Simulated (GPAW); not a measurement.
# MnGa7As8 (GaAs32 Mn2 d4p00): which magnetic order is lowest

Aim: find out whether MnGa7As8 (GaAs32 Mn2 d4p00) carries moments, and which collinear order costs least.

Calculated with GPAW 26.7.0; PBE; plane waves with GPAW's PAW setups, scalar-relativistic.

**1. Set-up**

It takes space group Cmm2 (No. 35, orthorhombic). The conventional cell has a = 15.989 Å, b = 15.989 Å, c = 5.653 Å, α = 90.00°, β = 90.00°, γ = 90.00°. Mn has 4 As at 2.45 Å nearest. As has 3 Ga at 2.45 Å and 1 Mn at 2.45 Å nearest. Ga has 4 As at 2.45 Å nearest. Nearest to As lie 4 Ga at 2.45 Å. Nearest to Ga lie 4 As at 2.45 Å. As has 4 Ga at 2.45 Å nearest. substitutional dopants on the host's lattice, its constants typed without a cited source, atoms not relaxed. Farther neighbours are not listed.

The cell is a made-up one and need not be a known phase.

**2. Start 1: ferro ++**

Parallel moments need no larger cell; this start tests for a ferromagnetic state only.

order1.py reads:

```python
import json
import numpy as np
from ase import Atoms
from ase.parallel import paropen, parprint
from gpaw import GPAW

atoms = Atoms(['Mn', 'As', 'Ga', 'As', 'Ga', 'As', 'Ga', 'As', 'Ga', 'As', 'Ga', 'As', 'Ga', 'As', 'Ga', 'As', 'Ga', 'As', 'Ga', 'As', 'Ga', 'As', 'Ga', 'As', 'Ga', 'As', 'Ga', 'As', 'Ga', 'As', 'Mn', 'As'],
    cell=[[11.306, 0.0, 0.0],
         [0.0, 11.306, 0.0],
         [0.0, 0.0, 5.653]],
    scaled_positions=[[0.0, 0.0, 0.0],
         [0.125, 0.125, 0.25],
         [0.0, 0.25, 0.5],
         [0.125, 0.375, 0.75],
         [0.25, 0.0, 0.5],
         [0.375, 0.125, 0.75],
         [0.25, 0.25, 0.0],
         [0.375, 0.375, 0.25],
         [0.0, 0.5, 0.0],
         [0.125, 0.625, 0.25],
         [0.0, 0.75, 0.5],
         [0.125, 0.875, 0.75],
         [0.25, 0.5, 0.5],
         [0.375, 0.625, 0.75],
         [0.25, 0.75, 0.0],
         [0.375, 0.875, 0.25],
         [0.5, 0.0, 0.0],
         [0.625, 0.125, 0.25],
         [0.5, 0.25, 0.5],
         [0.625, 0.375, 0.75],
         [0.75, 0.0, 0.5],
         [0.875, 0.125, 0.75],
         [0.75, 0.25, 0.0],
         [0.875, 0.375, 0.25],
         [0.5, 0.5, 0.0],
         [0.625, 0.625, 0.25],
         [0.5, 0.75, 0.5],
         [0.625, 0.875, 0.75],
         [0.75, 0.5, 0.5],
         [0.875, 0.625, 0.75],
         [0.75, 0.75, 0.0],
         [0.875, 0.875, 0.25]],
    pbc=True,
    magmoms=[4.5, 0.0, 0.0, 0.0, 0.0, 0.0, 0.0, 0.0, 0.0, 0.0, 0.0, 0.0, 0.0, 0.0, 0.0, 0.0, 0.0, 0.0, 0.0, 0.0, 0.0, 0.0, 0.0, 0.0, 0.0, 0.0, 0.0, 0.0, 0.0, 0.0, 4.5, 0.0])
atoms.calc = GPAW(mode={'name': 'pw', 'ecut': 450},
    xc='PBE',
    kpts={'size': (3, 3, 6), 'gamma': True},
    occupations={'name': 'fermi-dirac', 'width': 0.05},
    convergence={'density': 1e-05, 'energy': 1e-05},
    maxiter=200,
    mixer={'name': 'pulay', 'beta': 0.05, 'nmaxold': 6, 'weight': 50},
    symmetry={'tolerance': 1e-4},
    txt='order1.txt')
e = atoms.get_potential_energy(force_consistent=True)
res = {'free_energy': e, 'energy_sigma0': atoms.get_potential_energy(), 'fermi_energy': atoms.calc.get_fermi_level()}
res['moments'] = atoms.get_magnetic_moments().tolist()
res['total'] = atoms.get_magnetic_moment()
parprint('site moments (muB):', np.round(res['moments'], 3))
parprint(f"total moment: {res['total']:.3f} muB")
parprint(f'free energy: {e:.6f} eV')
atoms.calc.write('order1.gpw')
with paropen('results.json', 'w') as f:
    json.dump(res, f)
```

Started as:

```bash
$ OMP_NUM_THREADS=1 mpirun -n 4 gpaw python order1.py > order1.log
```

Numbers of over 12 decimals in the logs are rounded to 6 here.

What it wrote:

```text
site moments (muB): [ 3.583e+00 -4.000e-02  1.500e-02 -3.000e-03  1.500e-02 -3.000e-03
  8.000e-03 -9.000e-03  1.100e-02 -2.000e-03  3.100e-02 -2.300e-02
  1.000e-03 -3.000e-03  1.100e-02 -2.000e-03  1.100e-02 -2.000e-03
  1.000e-03 -3.000e-03  3.100e-02 -2.300e-02  1.100e-02 -2.000e-03
  8.000e-03 -4.000e-02  1.500e-02 -2.300e-02  1.500e-02 -2.300e-02
  3.583e+00 -8.300e-02]
total moment: 8.000 muB
free energy: -142.783303 eV

--- order1.txt ---
Input parameters:
  mode=PW(ecut=450),
  convergence={'density': 1e-05, 'energy': 1e-05},
  kpts=MonkhorstPack(size=(3, 3, 6), gamma=True),
  maxiter=200,
  mixer=Pulay(name='pulay', nmaxold=6, beta=0.05, weight=50, sigma=0.015, g_ss=None),
  occupations=Occupations(name='fermi-dirac', width=0.05),
  symmetry=Symmetry(tolerance=0.0001),
  xc=XC(name='PBE')

Diagonalizing LCAO Hamiltonian
Converting LCAO to pw mode
        .---------------------------.
       /|                           |
      / |                           |
     /  |  As            As         |
    /   |       As            As    |
   /  Ga|           Ga              |
  /    As         As As         As  |
 *      .--Ga-------------Ga--------.
 |     / As As         As As       /
 | Ga /      Ga  Ga        Mn     /
 |   Ga Ga    As   Ga Ga    As   /
 |  /As            As           /
 | /      Ga            Ga     /
 |/                           /
 Mn------------Ga------------*

Atoms  # Å, Bohr magnetons
|    | symbol |        x |        y |        z |    initial magnetic moments |
|----|--------|----------|----------|----------|-----------------------------|
|  0 |     Mn | 0.000000 | 0.000000 | 0.000000 | ( 0.0000,  0.0000,  4.5000) |
|  1 |     As | 1.413250 | 1.413250 | 1.413250 | ( 0.0000,  0.0000,  0.0000) |
|  2 |     Ga | 0.000000 | 2.826500 | 2.826500 | ( 0.0000,  0.0000,  0.0000) |
|  3 |     As | 1.413250 | 4.239750 | 4.239750 | ( 0.0000,  0.0000,  0.0000) |
|  4 |     Ga | 2.826500 | 0.000000 | 2.826500 | ( 0.0000,  0.0000,  0.0000) |
|  5 |     As | 4.239750 | 1.413250 | 4.239750 | ( 0.0000,  0.0000,  0.0000) |
|  6 |     Ga | 2.826500 | 2.826500 | 0.000000 | ( 0.0000,  0.0000,  0.0000) |
|  7 |     As | 4.239750 | 4.239750 | 1.413250 | ( 0.0000,  0.0000,  0.0000) |
|  8 |     Ga | 0.000000 | 5.653000 | 0.000000 | ( 0.0000,  0.0000,  0.0000) |
|  9 |     As | 1.413250 | 7.066250 | 1.413250 | ( 0.0000,  0.0000,  0.0000) |
| 10 |     Ga | 0.000000 | 8.479500 | 2.826500 | ( 0.0000,  0.0000,  0.0000) |
| 11 |     As | 1.413250 | 9.892750 | 4.239750 | ( 0.0000,  0.0000,  0.0000) |
| 12 |     Ga | 2.826500 | 5.653000 | 2.826500 | ( 0.0000,  0.0000,  0.0000) |
| 13 |     As | 4.239750 | 7.066250 | 4.239750 | ( 0.0000,  0.0000,  0.0000) |
| 14 |     Ga | 2.826500 | 8.479500 | 0.000000 | ( 0.0000,  0.0000,  0.0000) |
| 15 |     As | 4.239750 | 9.892750 | 1.413250 | ( 0.0000,  0.0000,  0.0000) |
| 16 |     Ga | 5.653000 | 0.000000 | 0.000000 | ( 0.0000,  0.0000,  0.0000) |
| 17 |     As | 7.066250 | 1.413250 | 1.413250 | ( 0.0000,  0.0000,  0.0000) |
| 18 |     Ga | 5.653000 | 2.826500 | 2.826500 | ( 0.0000,  0.0000,  0.0000) |
| 19 |     As | 7.066250 | 4.239750 | 4.239750 | ( 0.0000,  0.0000,  0.0000) |
| 20 |     Ga | 8.479500 | 0.000000 | 2.826500 | ( 0.0000,  0.0000,  0.0000) |
| 21 |     As | 9.892750 | 1.413250 | 4.239750 | ( 0.0000,  0.0000,  0.0000) |
| 22 |     Ga | 8.479500 | 2.826500 | 0.000000 | ( 0.0000,  0.0000,  0.0000) |
| 23 |     As | 9.892750 | 4.239750 | 1.413250 | ( 0.0000,  0.0000,  0.0000) |
| 24 |     Ga | 5.653000 | 5.653000 | 0.000000 | ( 0.0000,  0.0000,  0.0000) |
| 25 |     As | 7.066250 | 7.066250 | 1.413250 | ( 0.0000,  0.0000,  0.0000) |
| 26 |     Ga | 5.653000 | 8.479500 | 2.826500 | ( 0.0000,  0.0000,  0.0000) |
| 27 |     As | 7.066250 | 9.892750 | 4.239750 | ( 0.0000,  0.0000,  0.0000) |
| 28 |     Ga | 8.479500 | 5.653000 | 2.826500 | ( 0.0000,  0.0000,  0.0000) |
| 29 |     As | 9.892750 | 7.066250 | 4.239750 | ( 0.0000,  0.0000,  0.0000) |
| 30 |     Mn | 8.479500 | 8.479500 | 0.000000 | ( 0.0000,  0.0000,  4.5000) |
| 31 |     As | 9.892750 | 9.892750 | 1.413250 | ( 0.0000,  0.0000,  0.0000) |

Unit cell  # Å
| periodic |         x |         y |        z |   lengths |    angles |
|----------|-----------|-----------|----------|-----------|-----------|
|      yes | 11.306000 |  0.000000 | 0.000000 | 11.306000 | 90.000000 |
|      yes |  0.000000 | 11.306000 | 0.000000 | 11.306000 | 90.000000 |
|      yes |  0.000000 |  0.000000 | 5.653000 |  5.653000 | 90.000000 |

Number of symmetries: 2

BZ-sampling:
  Number of BZ points: 54
  Number of IBZ points: 20

  Monkhorst-Pack size: [3, 3, 6]
  Monkhorst-Pack shift: [0.0, 0.0, 0.083333]

K-points  # in reciprocal-cell coordinates
|     |                                coordinates |     weight |
|-----|--------------------------------------------|------------|
|   0 | (  0.00000000,   0.00000000,   0.00000000) | 0.01851852 |
|   1 | (  0.00000000,   0.00000000,   0.16666667) | 0.03703704 |
|   2 | (  0.00000000,   0.00000000,   0.33333333) | 0.03703704 |
|   3 | (  0.00000000,   0.00000000,   0.50000000) | 0.01851852 |
|   4 | (  0.33333333,  -0.33333333,   0.00000000) | 0.03703704 |
|   5 | (  0.33333333,  -0.33333333,   0.16666667) | 0.07407407 |
|   6 | (  0.33333333,  -0.33333333,   0.33333333) | 0.07407407 |
|   7 | (  0.33333333,  -0.33333333,   0.50000000) | 0.03703704 |
|   8 | (  0.33333333,   0.00000000,  -0.33333333) | 0.07407407 |
|   9 | (  0.33333333,   0.00000000,  -0.16666667) | 0.07407407 |
| ... |                                            |            |
|  19 | (  0.33333333,   0.33333333,   0.50000000) | 0.03703704 |

Plane wave coefficients: 15724
Cutoff: 450.000000 eV

Spin-components: 2 (collinear spins)
Bands:           101
Projectors:      162
Spin-degeneracy: 1
Datatype:        complex128

Parallelization:
  kpt:    4
  domain: 1
  band:   1

Density:
  Valence electrons: 152.0
  Components: 2
  Grid points: [56 56 28]
  Charge: 0.0  # |e|

Potential:
  Grid points: [56 56 28]

species:
  Mn:
    name:    Manganese
    Z:       25.0
    valence: 15
    core:    10
    charge:  0.0  # [|e|]
    compensation charges:
      type: gauss
      rc: 0.38  # [Å]
      lmax: 2
    cutoffs:
      filter: 2.14  # [Å]
      core: 0.86  # [Å]
    projectors
    | kind |    occ | energy [eV] | rcut [Å] |
    |------|--------|-------------|----------|
    |   3s |  2.000 |     -85.859 |    1.275 |
    |   4s |  2.000 |      -5.106 |    1.275 |
    |   3p |  6.000 |     -54.597 |    1.281 |
    |   4p |  0.000 |      -1.371 |    1.281 |
    |   3d |  5.000 |      -6.771 |    1.138 |
    |    d |        |      20.441 |    1.138 |

    Using partial waves for Mn as LCAO basis

  As:
    name:    Arsenic
    Z:       33.0
    valence: 5
    core:    28
    charge:  0.0  # [|e|]
    compensation charges:
      type: gauss
      rc: 0.33  # [Å]
      lmax: 2
    cutoffs:
      filter: 1.87  # [Å]
      core: 2.96  # [Å]
    projectors
    | kind |    occ | energy [eV] | rcut [Å] |
    |------|--------|-------------|----------|
    |   4s |  2.000 |     -14.487 |    1.058 |
    |   4p |  3.000 |      -5.196 |    1.058 |
    |    s |        |      12.725 |    1.058 |
    |    p |        |      22.016 |    1.058 |
    |    d |        |       0.000 |    1.058 |

    Using partial waves for As as LCAO basis

  Ga:
    name:    Gallium
    Z:       31.0
    valence: 3
    core:    28
    charge:  0.0  # [|e|]
    compensation charges:
      type: gauss
      rc: 0.37  # [Å]
      lmax: 2
    cutoffs:
      filter: 2.06  # [Å]
      core: 4.17  # [Å]
    projectors
    | kind |    occ | energy [eV] | rcut [Å] |
    |------|--------|-------------|----------|
    |   4s |  2.000 |      -8.945 |    1.164 |
    |   4p |  1.000 |      -2.580 |    1.164 |
    |    s |        |      18.266 |    1.164 |
    |    p |        |      24.631 |    1.164 |
    |    d |        |       0.000 |    1.164 |

    Using partial waves for Ga as LCAO basis

Reference energy: -1787461.155153  # eV

eigensolver:
  PPCG
  Converge bands: occupied
  niter=2

density mixing:
  Pulay-Mixer
  Linear mixing parameters: 0.05
  Old densities: 6
  Fourier metric: weight=50, sigma=0.015

occupation numbers:
  Fermi-Dirac:
    width: 0.0500  # eV

poisson solver:
  ecut: 3600.000000  # eV

xc functional:
  name: PBE with 2 nearest neighbor stencil

convergence criteria:
- Maximum integral of absolute [dens]ity change: 1e-05 electrons / valence electron
- Maximum [total energy] change in last 3 cyles: 1e-05 eV / valence electron
- Maximum integral of absolute [eigenst]ate change: 4e-08 eV^2 / valence electron
maximum number of iterations: 200

SCF iterations
|iter     |      energy | eigst |  dens |  magmom |
|---------|-------------|-------|-------|---------|
|iter:   1|       0s | -144.057508 | -0.02 |       |  +9.0181|
|iter:   2|      26s | -143.619396 | -1.51 | -0.92 |  +8.9674|
|iter:   3|      52s | -143.110826 | -1.94 | -0.96 |  +8.8571|
|iter:   4|      79s | -142.842140 | -1.18 | -1.03 |  +8.3068|
|iter:   5|     104s | -142.784613 | -2.52 | -1.44 |  +8.2956|
|iter:   6|     130s | -142.832675 | -2.54 | -1.48 |  +8.0960|
|iter:   7|     156s | -142.758091 | -2.99 | -1.75 |  +8.1317|
|iter:   8|     182s | -142.764550 | -2.68 | -1.80 |  +7.9972|
|iter:   9|     209s | -142.762638 | -4.06 | -2.36 |  +8.0091|
|iter:  10|     236s | -142.761937 | -4.10 | -2.37 |  +8.0106|
[... 13 iterations left out ...]
|iter:  24|     563s | -142.763776c| -7.62c| -4.04 |  +8.0004|
|iter:  25|     587s | -142.763780c| -7.14 | -4.07 |  +8.0006|
|iter:  26|     605s | -142.763781c| -7.58c| -4.23 |  +8.0005|
|iter:  27|     617s | -142.763781c| -7.90c| -4.32 |  +8.0005|
|iter:  28|     630s | -142.763781c| -7.53c| -4.35 |  +8.0004|
|iter:  29|     642s | -142.763781c| -7.98c| -4.55 |  +8.0002|
|iter:  30|     654s | -142.763780c| -7.90c| -4.74 |  +8.0002|
|iter:  31|     666s | -142.763780c| -8.44c| -4.82 |  +8.0002|
|iter:  32|     678s | -142.763780c| -8.46c| -4.88 |  +8.0002|
|iter:  33|     691s | -142.763780c| -8.61c| -5.03c|  +8.0002|

Converged in 33 steps
Energy contributions relative to reference atoms: (reference = -1787461.155153)

Energy contributions:
  Kinetic:         415.667417
  Coulomb:        -368.996116
  Zero:              0.563205
  External:          0.000000
  Xc:             -189.978764
  Entropy:          -0.039045
  Spinorbit:         0.000000
  ----------------------------
  Free energy:    -142.783303
  Extrapolated:   -142.763780

dipole moment: (-112.082834, -112.082834, -111.977541)  # |e|*Ang

Total magnetic moment: (0.000000, 0.000000, 8.000155)

Local magnetic moments
|        x |        y |         z |
|----------|----------|-----------|
| 0.000000 | 0.000000 |  3.583480 |  # Mn   0
| 0.000000 | 0.000000 | -0.040304 |  # As   1
| 0.000000 | 0.000000 |  0.014879 |  # Ga   2
| 0.000000 | 0.000000 | -0.002798 |  # As   3
| 0.000000 | 0.000000 |  0.014879 |  # Ga   4
| 0.000000 | 0.000000 | -0.002798 |  # As   5
| 0.000000 | 0.000000 |  0.008019 |  # Ga   6
| 0.000000 | 0.000000 | -0.008598 |  # As   7
| 0.000000 | 0.000000 |  0.010832 |  # Ga   8
| 0.000000 | 0.000000 | -0.002377 |  # As   9
| 0.000000 | 0.000000 |  0.031223 |  # Ga  10
| 0.000000 | 0.000000 | -0.022916 |  # As  11
| 0.000000 | 0.000000 |  0.000987 |  # Ga  12
| 0.000000 | 0.000000 | -0.002798 |  # As  13
| 0.000000 | 0.000000 |  0.010832 |  # Ga  14
| 0.000000 | 0.000000 | -0.002312 |  # As  15
[...]
| 0.000000 | 0.000000 |  0.010832 |  # Ga  22
| 0.000000 | 0.000000 | -0.002312 |  # As  23
| 0.000000 | 0.000000 |  0.008019 |  # Ga  24
| 0.000000 | 0.000000 | -0.040304 |  # As  25
| 0.000000 | 0.000000 |  0.014879 |  # Ga  26
| 0.000000 | 0.000000 | -0.022916 |  # As  27
| 0.000000 | 0.000000 |  0.014879 |  # Ga  28
| 0.000000 | 0.000000 | -0.022916 |  # As  29
| 0.000000 | 0.000000 |  3.583480 |  # Mn  30
| 0.000000 | 0.000000 | -0.083213 |  # As  31

Fermi level: 4.866
Eigenvalues  # (at kpt = [0.000, 0.000, 0.000])
| band index |      eig [eV] | occ [0-1] |      eig [eV] | occ [0-1] |
|------------|---------------|-----------|---------------|-----------|
|          0 |       -76.255 |     1.000 |       -72.295 |     1.000 |
|        ... |               |           |               |           |
|         68 |         3.251 |     1.000 |         3.620 |     1.000 |
|         69 |         3.332 |     1.000 |         4.400 |     1.000 |
|         70 |         3.414 |     1.000 |         4.412 |     1.000 |
|         71 |         3.582 |     1.000 |         4.520 |     0.999 |
|         72 |         3.761 |     1.000 |         5.448 |     0.000 |
|         73 |         3.791 |     1.000 |         5.529 |     0.000 |
|         74 |         3.829 |     1.000 |         5.787 |     0.000 |
|         75 |         3.942 |     1.000 |         5.861 |     0.000 |
|         76 |         4.190 |     1.000 |         5.910 |     0.000 |
|         77 |         4.261 |     1.000 |         5.923 |     0.000 |
|         78 |         4.655 |     0.986 |         6.109 |     0.000 |
|         79 |         5.435 |     0.000 |         6.179 |     0.000 |
|         80 |         5.453 |     0.000 |         6.221 |     0.000 |
|         81 |         5.661 |     0.000 |         6.625 |     0.000 |
|         82 |         5.733 |     0.000 |         6.797 |     0.000 |
|        ... |               |           |               |           |
|        100 |         8.632 |     0.000 |         8.766 |     0.000 |

No gap
No difference between direct/indirect transitions
```

Run time: 12 min. Hardware: 4 MPI ranks of AMD EPYC 7R43, shared host; peak memory 2.9 GiB.

Spin moment in the augmentation sphere by element, in μB:

| element | atoms | mean | spread (r.m.s.) | least | largest |
| --- | --- | --- | --- | --- | --- |
| Mn | 2 | 3.58 | 0.00 | 3.58 | 3.58 |
| As | 16 | -0.02 | 0.02 | -0.08 | 0.00 |
| Ga | 14 | 0.01 | 0.01 | 0.00 | 0.03 |

The atoms farthest from the mean of their element:

| atom | x, y, z (Å) | spin moment in the augmentation sphere (μB) |
| --- | --- | --- |
| As32 | 9.89, 9.89, 1.41 | -0.08 |
| As2 | 1.41, 1.41, 1.41 | -0.04 |
| As26 | 7.07, 7.07, 1.41 | -0.04 |
| Ga21 | 8.48, 0.00, 2.83 | 0.03 |
| Ga11 | 0.00, 8.48, 2.83 | 0.03 |
| As24 | 9.89, 4.24, 1.41 | 0.00 |
| As16 | 4.24, 9.89, 1.41 | 0.00 |
| As10 | 1.41, 7.07, 1.41 | 0.00 |

Read from the output:

```
magnetization : 8.000 μB
final state   : ferromagnetic
```

After 33 cycles the largest moment stands at 3.58 μB.

(Part 1 of 2 ends here.)

[Logs and program files are shortened in this print: banners, set-up blocks, solver, clock and traceback lines can be left out without a mark of their own.]

[Logs are printed without paths, hosts, clocks, repeated set-up lines and the standing remarks that a program may print on its own settings, such as how far it seeks lower states.]

[Hosts, paths, dates, database ids (printed as entryN), source tags and the programs' standing remarks are cut or masked in the printed files.]

[Where a cell is said to come from a database of computed structures, the database is the Materials Project.]
